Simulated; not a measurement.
# How the conductance of Fe/GaP/Pt changes with thickness, part 4 of 6

How fast does the current through Fe/GaP/Pt fall with each added layer? The lower electrode is Fe bcc(001) sqrt2 x sqrt2, the upper one Pt fcc(001) sqrt2 x sqrt2; the barrier is GaP zinc blende(001) (Ga and Ga faces). In the first transport cell, after relaxation, the nearest pair of electrode and barrier is Fe–Ga at 2.50 Å, at a slant, at the lower face and Pt–Ga at 2.49 Å, at a slant, at the upper one. All share a net of side 4.002 Å, which strains the lower electrode by +0.0 %, the upper one by +0.8 % and the barrier by +2.7 %, against typed lattice constants near PBE's. The first steps treat the bulk electrodes alone.

PBE DFT, plane waves, PAW files (the session's first sound run).

So far. Step 4 (Relaxation): The largest force component on a free atom ends at 0.011 eV/Å. The work functions of the outer faces are 3.95 and 5.62 eV. Step 5 (The open system: T(E)): At the Fermi level the transmission is 0.079 (up) and 0.055 (down), as a zone mean for one spin on this coarse mesh. At the Fermi level the layers of this cell's barrier hold from 0.058 to 0.31 states an eV and atom: none is empty there, through tails of the electrodes' states or through bands of its own.

## Step 6: Conductance, atomic planes in the barrier 5, gap between the electrodes 9.58 Å

Level of this step: PBE DFT, plane waves, PAW files; ballistic transmission by layer matching between semi-infinite leads.

System of this step: Fe/GaP/Pt. The cell holds 53 atoms: 26 Fe, 3 Ga, 2 P and 22 Pt. Cell: a = 4.002 Å, b = 4.002 Å, c = 60.289 Å, α = 90.0°, β = 90.0°, γ = 90.0°. Regions: left electrode, 26 atoms (26 Fe); barrier, 5 atoms (3 Ga and 2 P); right electrode, 22 atoms (22 Pt). Vacuum lies along c.

The conductance needs T(E) within ten thermal energies of the Fermi level, on steps under 1.5 kT, and a finer mesh (18×18), since the current can rest on few wavevectors.

File input.yaml:

```yaml
crystal:
  lattice:
    - [4.002, 0.0, 0.0]
    - [0.0, 4.002, 0.0]
    - [0.0, 0.0, 60.289064698]
  atoms:
    - { symbol: Fe, position: [0.0072365, 0.99317917, 0.1161072913], spin: 2.4 }
    - { symbol: Fe, position: [0.5072365, 0.49317917, 0.1161072913], spin: 2.4 }
    - { symbol: Fe, position: [0.5072365, 0.99317917, 0.1396203316], spin: 2.4 }
    - { symbol: Fe, position: [0.0072365, 0.49317917, 0.1396203316], spin: 2.4 }
    - { symbol: Fe, position: [0.0072365, 0.99317917, 0.1631333718], spin: 2.4 }
    - { symbol: Fe, position: [0.5072365, 0.49317917, 0.1631333718], spin: 2.4 }
    - { symbol: Fe, position: [0.5072365, 0.99317917, 0.186646412], spin: 2.4 }
    - { symbol: Fe, position: [0.0072365, 0.49317917, 0.186646412], spin: 2.4 }
    - { symbol: Fe, position: [0.0072365, 0.99317917, 0.2101594522], spin: 2.4 }
    - { symbol: Fe, position: [0.5072365, 0.49317917, 0.2101594522], spin: 2.4 }
    - { symbol: Fe, position: [0.5072365, 0.99317917, 0.2336724925], spin: 2.4 }
    - { symbol: Fe, position: [0.0072365, 0.49317917, 0.2336724925], spin: 2.4 }
    - { symbol: Fe, position: [0.0072365, 0.99317917, 0.2571855327], spin: 2.4 }
    - { symbol: Fe, position: [0.5072365, 0.49317917, 0.2571855327], spin: 2.4 }
    - { symbol: Fe, position: [0.5072365, 0.99317917, 0.2806985729], spin: 2.4 }
    - { symbol: Fe, position: [0.0072365, 0.49317917, 0.2806985729], spin: 2.4 }
    - { symbol: Fe, position: [0.0072365, 0.99317917, 0.3042116131], spin: 2.4 }
    - { symbol: Fe, position: [0.5072365, 0.49317917, 0.3042116131], spin: 2.4 }
    - { symbol: Fe, position: [0.5072365, 0.99317917, 0.3277246534], spin: 2.4 }
    - { symbol: Fe, position: [0.0072365, 0.49317917, 0.3277246534], spin: 2.4 }
    - { symbol: Fe, position: [0.0072365, 0.99317917, 0.3512376936], spin: 2.4 }
    - { symbol: Fe, position: [0.5072365, 0.49317917, 0.3512376936], spin: 2.4 }
    - { symbol: Fe, position: [0.5072365, 0.99317917, 0.3747507338], spin: 2.4 }
    - { symbol: Fe, position: [0.0072365, 0.49317917, 0.3747507338], spin: 2.4 }
    - { symbol: Fe, position: [0.03056286, 0.0238743, 0.398839385], spin: 2.4 }
    - { symbol: Fe, position: [0.46943714, 0.4761257, 0.398839385], spin: 2.4 }
    - { symbol: Ga, position: [0.25, 0.75, 0.4331574611] }
    - { symbol: P, position: [0.75, 0.75, 0.4559001065] }
    - { symbol: Ga, position: [0.75, 0.25, 0.4784631464] }
    - { symbol: P, position: [0.25, 0.25, 0.5009256627] }
    - { symbol: Ga, position: [0.25, 0.75, 0.5241409541] }
    - { symbol: Pt, position: [0.50823455, 0.49800351, 0.5577091491] }
    - { symbol: Pt, position: [0.99176545, 0.00199649, 0.5577091491] }
    - { symbol: Pt, position: [0.0, 0.5, 0.5905496147] }
    - { symbol: Pt, position: [0.5, 0.0, 0.5905496147] }
    - { symbol: Pt, position: [0.5, 0.5, 0.6231432918] }
    - { symbol: Pt, position: [0.0, 0.0, 0.6231432918] }
    - { symbol: Pt, position: [0.0, 0.5, 0.6557369689] }
    - { symbol: Pt, position: [0.5, 0.0, 0.6557369689] }
    - { symbol: Pt, position: [0.5, 0.5, 0.688330646] }
    - { symbol: Pt, position: [0.0, 0.0, 0.688330646] }
    - { symbol: Pt, position: [0.0, 0.5, 0.7209243231] }
    - { symbol: Pt, position: [0.5, 0.0, 0.7209243231] }
    - { symbol: Pt, position: [0.5, 0.5, 0.7535180002] }
    - { symbol: Pt, position: [0.0, 0.0, 0.7535180002] }
    - { symbol: Pt, position: [0.0, 0.5, 0.7861116773] }
    - { symbol: Pt, position: [0.5, 0.0, 0.7861116773] }
    - { symbol: Pt, position: [0.5, 0.5, 0.8187053544] }
    - { symbol: Pt, position: [0.0, 0.0, 0.8187053544] }
    - { symbol: Pt, position: [0.0, 0.5, 0.8512990315] }
    - { symbol: Pt, position: [0.5, 0.0, 0.8512990315] }
    - { symbol: Pt, position: [0.5, 0.5, 0.8838927087] }
    - { symbol: Pt, position: [0.0, 0.0, 0.8838927087] }
magnetization:
  spin_polarized: true
kpoints:
  mp_grid: { grid: [8, 8, 1] }
scf:
  occupations: { method: fermi_dirac, width: 0.1 }
  max_iter: 150
hamiltonian:
  xc: pbe
output:
  transmission:
    kmesh: [18, 18]
    e_range: [-0.26, 0.27]
    de: 0.0375
    leads: [[10, 12], [41, 43]]
```

Started as:

```bash
dft run input.yaml --threads 8 --pin off --max-ram 40960MiB --backend cuda --events-out ev --progress --plain --runs-dir out --max-vram 78GiB
```

Numbers of over 12 decimals in the logs are rounded to 6 here.

Log:

```text
[...]
Crystal: 53 atoms, lattice volume = 965.590 Å³
Basis set: ecut = 420 eV, 18849 PW (Γ)
Bands: 555, of which v1, the nominal top of the filled ones, is band 431 counted from 1 (430 counted from 0)
Symmetry: 1 space group operations
[...]
k-points: 34 of 64 (time reversal used)
[...]
Starting moments: Σ|m| = 62.4 μB on 26 of 53 sites
[...]
SCF iter   1: F=—  HF=-404861.745865 eV  |F-HF|=—  |Δ(HF+E_count)|=         —  Δρ=6.63e-2 (↑6.15e-2 ↓6.63e-2)  dr2=2.59e4  dr2_m=2.36e0  M=55.776 μB ∫|m|=56.739 μB  β_m=0.30  ethr=3.10e-3  ⟨swp⟩=7.1  Hψ=152481  notcnv=0  defer=1104
[...]
SCF iter   6: F=—  HF=-404855.086833 eV  |F-HF|=—  |Δ(HF+E_count)|=   4.50e-1  Δρ=2.80e-3 (↑2.80e-3 ↓2.52e-3)  dr2=7.73e-1  dr2_m=5.33e-2  M=59.314 μB ∫|m|=62.374 μB  β_m=0.45  ethr=1.06e-4  ⟨swp⟩=2.3  Hψ=58371  notcnv=0  defer=4048
[...]
SCF iter  19: F=—  HF=-404855.153983 eV  |F-HF|=—  |Δ(HF+E_count)|=   1.69e-9  Δρ=9.08e-7 (↑9.08e-7 ↓7.83e-7)  dr2=4.02e-7  dr2_m=4.67e-10  M=59.401 μB ∫|m|=62.624 μB  β_m=0.50  ethr=1.11e-11  ⟨swp⟩=2.1  Hψ=53892  notcnv=0  defer=4043
[...]
SCF 1 converged in 21 iterations: F = -404855.153983 eV  dr2 = 8.46e-8
[...]
SCF converged after 21 iterations
[...]
--- Transmission ---
  basis      : 137 plane waves across, 54 finite elements along
  points     : 164, standing for a mesh of 18 x 18
  on the GPU : 164 up, 164 down of these points
  filling    : by the input's occupations and mesh, since the crystals that have channels conduct as metals do. If one of these is a semiconductor, that mesh has misplaced its level
[...]
filled         : 5.7 meV over the level at which it is neutral
    channels       : 4.055556e0 up, 1.746914e0 down
    conductance    : 1.4093e15 S/m² at 300 K; may be off by some 0.0 % by where its bands' edges are placed, 5.0 % from the k-mesh, 0.1 % from the distance to neutral
    slowest decay  : 0.0211 /Å at (0.5000, 0.3333)
[...]
filled         : 8.7 meV over the level at which it is neutral
    channels       : 4.391975e0 up, 4.398148e0 down
[...]
slowest decay  : 0.0383 /Å at (0.3333, 0.5000)
  junction   : crystal 0 to crystal 1, 14.80 to 43.18 Å
    transmission   : 1.956087e-1 up, 1.403017e-1 down
    conductance    : 8.1803e13 S/m² at 300 K (8.8363e13 on every other point, 8.1509e13 on every other energy)
    error estimate : 0.4 % from the energy spacing and 2.9 % from band edges of the leads and from resonances (wavevectors taken as independent; lower de), 9.7 % from the k-mesh, 50.6 % from the steps of its leads' Hamiltonians or their offsets (lay more layers), 1.0 % from the distance to neutral
    resistance     : 1.1598e-2 Ω µm² beyond half of each lead's own
```

Wall time 8.4 min (1 × NVIDIA GB200 with 8 threads of Arm Neoverse V2, shared host); peak memory 2.9 GiB; 57 min of CPU time.

Numbers from this step:

```
free energy                                   : -404855.1540 eV
Fermi energy                                  : 13.36 eV
total moment                                  : 59.40 μB
transmission at the Fermi level, spin up      : 0.1956
transmission at the Fermi level, spin down    : 0.1403
potential step in the lower lead              : 49.3 meV
ballistic conductance of the lower lead       : 1.41e15 S/m²
ballistic conductance of the upper lead       : 2.07e15 S/m²
junction conductance                          : 8.18e13 S/m²
error estimates by source, in the log's order : 0.4, 2.9, 9.7, 50.6, 1 %
resistance-area product beyond the leads      : 0.01160 Ω um²
```

Each spin. Transmission, zone mean against energy, zero at the Fermi level:

| energy (eV) | transmission, up | transmission, down |
| --- | --- | --- |
| -0.260 | 0.218 | 0.141 |
| -0.223 | 0.219 | 0.131 |
| -0.185 | 0.208 | 0.166 |
| -0.147 | 0.213 | 0.186 |
| -0.110 | 0.197 | 0.157 |
| -0.072 | 0.202 | 0.165 |
| -0.035 | 0.197 | 0.165 |
| 0.003 | 0.196 | 0.140 |
| 0.040 | 0.189 | 0.125 |
| 0.077 | 0.191 | 0.116 |
| 0.115 | 0.195 | 0.109 |
| 0.152 | 0.206 | 0.105 |
| 0.190 | 0.201 | 0.103 |
| 0.228 | 0.199 | 0.0946 |
| 0.265 | 0.218 | 0.0901 |

Each spin. The open channels, zone mean by energy, zero at the Fermi level:

| energy (eV) | lower lead, up | upper lead, up | lower lead, down | upper lead, down |
| --- | --- | --- | --- | --- |
| -0.260 | 4.33 | 4.83 | 2.07 | 4.83 |
| -0.223 | 4.29 | 5.03 | 2.01 | 5.03 |
| -0.185 | 4.32 | 5.20 | 1.92 | 5.20 |
| -0.147 | 4.33 | 5.05 | 1.93 | 5.05 |
| -0.110 | 4.24 | 4.82 | 1.81 | 4.82 |
| -0.072 | 4.17 | 4.73 | 1.78 | 4.73 |
| -0.035 | 4.17 | 4.67 | 1.76 | 4.67 |
| 0.003 | 4.06 | 4.39 | 1.75 | 4.40 |
| 0.040 | 3.96 | 3.83 | 1.82 | 3.83 |
| 0.077 | 3.92 | 3.50 | 1.85 | 3.50 |
| 0.115 | 3.75 | 3.15 | 1.81 | 3.15 |
| 0.152 | 3.35 | 2.85 | 1.77 | 2.85 |
| 0.190 | 3.03 | 2.71 | 1.83 | 2.71 |
| 0.228 | 2.87 | 2.50 | 1.91 | 2.50 |
| 0.265 | 2.49 | 2.42 | 1.85 | 2.42 |

Transmission over k1 and k2. At 0.0025 eV from the Fermi level, spin up.

Values, 12 rows by 16 columns, each cell a mean:
```
0.067 0.418 0.148 0.083 0.038 0.144 0.372 0.604 0.721 0.591 0.349 0.140 0.041 0.047 0.090 0.110
0.007 0.067 0.095 0.065 0.028 0.115 0.236 0.382 0.470 0.377 0.238 0.141 0.055 0.044 0.036 0.052
0.048 0.033 0.025 0.022 0.024 0.080 0.123 0.161 0.220 0.150 0.127 0.093 0.049 0.039 0.027 0.021
0.090 0.098 0.098 0.068 0.049 0.077 0.169 0.199 0.197 0.108 0.092 0.070 0.099 0.104 0.086 0.080
0.307 0.300 0.249 0.168 0.091 0.174 0.296 0.508 0.632 0.468 0.175 0.132 0.139 0.200 0.251 0.281
0.459 0.441 0.381 0.277 0.153 0.266 0.333 0.611 0.783 0.538 0.285 0.230 0.174 0.296 0.387 0.439
0.352 0.327 0.290 0.221 0.135 0.176 0.163 0.457 0.677 0.483 0.301 0.191 0.107 0.211 0.301 0.351
0.159 0.140 0.144 0.138 0.123 0.067 0.136 0.271 0.348 0.324 0.216 0.093 0.072 0.105 0.159 0.154
0.044 0.037 0.034 0.049 0.057 0.092 0.108 0.109 0.191 0.132 0.110 0.063 0.024 0.030 0.033 0.059
0.019 0.022 0.024 0.033 0.063 0.139 0.191 0.289 0.351 0.267 0.173 0.095 0.027 0.025 0.042 0.024
0.018 0.098 0.075 0.051 0.043 0.152 0.343 0.564 0.661 0.530 0.315 0.114 0.029 0.128 0.161 0.292
0.016 0.057 0.034 0.033 0.055 0.161 0.436 0.705 0.824 0.676 0.404 0.144 0.053 0.038 0.048 0.226
```
Columns: k1 (b1) from -0.5 to 0.444; rows upwards: k2 (b2) from -0.5 to 0.444.

Transmission over k1 and k2. At 0.0025 eV from the Fermi level, spin dn.

Values, 12 rows by 16 columns, each cell a mean:
```
0.020 0.053 0.018 0.003 0.013 0.076 0.280 0.632 0.901 0.952 0.837 0.371 0.031 0.023 0.021 0.046
0.003 0.019 0.010 0.013 0.016 0.056 0.167 0.371 0.610 0.710 0.661 0.394 0.084 0.033 0.024 0.029
0.001 0.006 0.007 0.018 0.035 0.056 0.074 0.124 0.193 0.248 0.276 0.201 0.096 0.040 0.029 0.028
0.001 0.012 0.008 0.023 0.089 0.078 0.332 0.136 0.071 0.067 0.097 0.083 0.047 0.020 0.010 0.006
0.006 0.054 0.050 0.059 0.132 0.135 0.260 0.332 0.293 0.188 0.066 0.034 0.024 0.016 0.029 0.039
0.014 0.122 0.100 0.075 0.062 0.101 0.342 0.405 0.425 0.372 0.211 0.063 0.048 0.064 0.099 0.120
0.007 0.059 0.045 0.024 0.025 0.035 0.088 0.248 0.357 0.349 0.318 0.136 0.093 0.065 0.064 0.074
0.001 0.007 0.008 0.014 0.035 0.053 0.065 0.078 0.133 0.254 0.321 0.111 0.113 0.031 0.019 0.019
0.002 0.021 0.023 0.036 0.091 0.173 0.216 0.177 0.132 0.088 0.073 0.065 0.039 0.014 0.003 0.011
0.003 0.032 0.034 0.043 0.132 0.382 0.507 0.513 0.397 0.242 0.112 0.046 0.022 0.017 0.010 0.005
0.012 0.034 0.016 0.021 0.023 0.439 0.855 0.931 0.815 0.531 0.226 0.060 0.010 0.005 0.013 0.052
0.119 0.035 0.010 0.008 0.015 0.144 0.296 0.325 0.308 0.219 0.095 0.024 0.004 0.000 0.010 0.040
```
Columns: k1 (b1) from -0.5 to 0.444; rows upwards: k2 (b2) from -0.5 to 0.444.

G = 8.2e13 S/m² (1/G = 0.0122 Ω µm²). The largest error estimate is 51 %, from the leads' potential steps. In the worse lead the potential repeats within 49 meV, which the program flags as too much for a lead, so G carries that doubt. By hand, Landauer's formula with T at one energy: G = (e²/h) ΣT / A = 3.874e-5 S × 0.336 / 16.02 Å² = 8.1e13 S/m², with T summed over both spins. The printed value averages T over the Fermi window and is 1.0 times this.

(Continued in part 5 of 6.)

[Logs are printed without paths, hosts, clocks, repeated set-up lines and the standing remarks that a program may print on its own settings, such as how far it seeks lower states.]

[Hosts, paths, dates, database ids (printed as entryN), source tags and the programs' standing remarks are cut or masked in the printed files.]
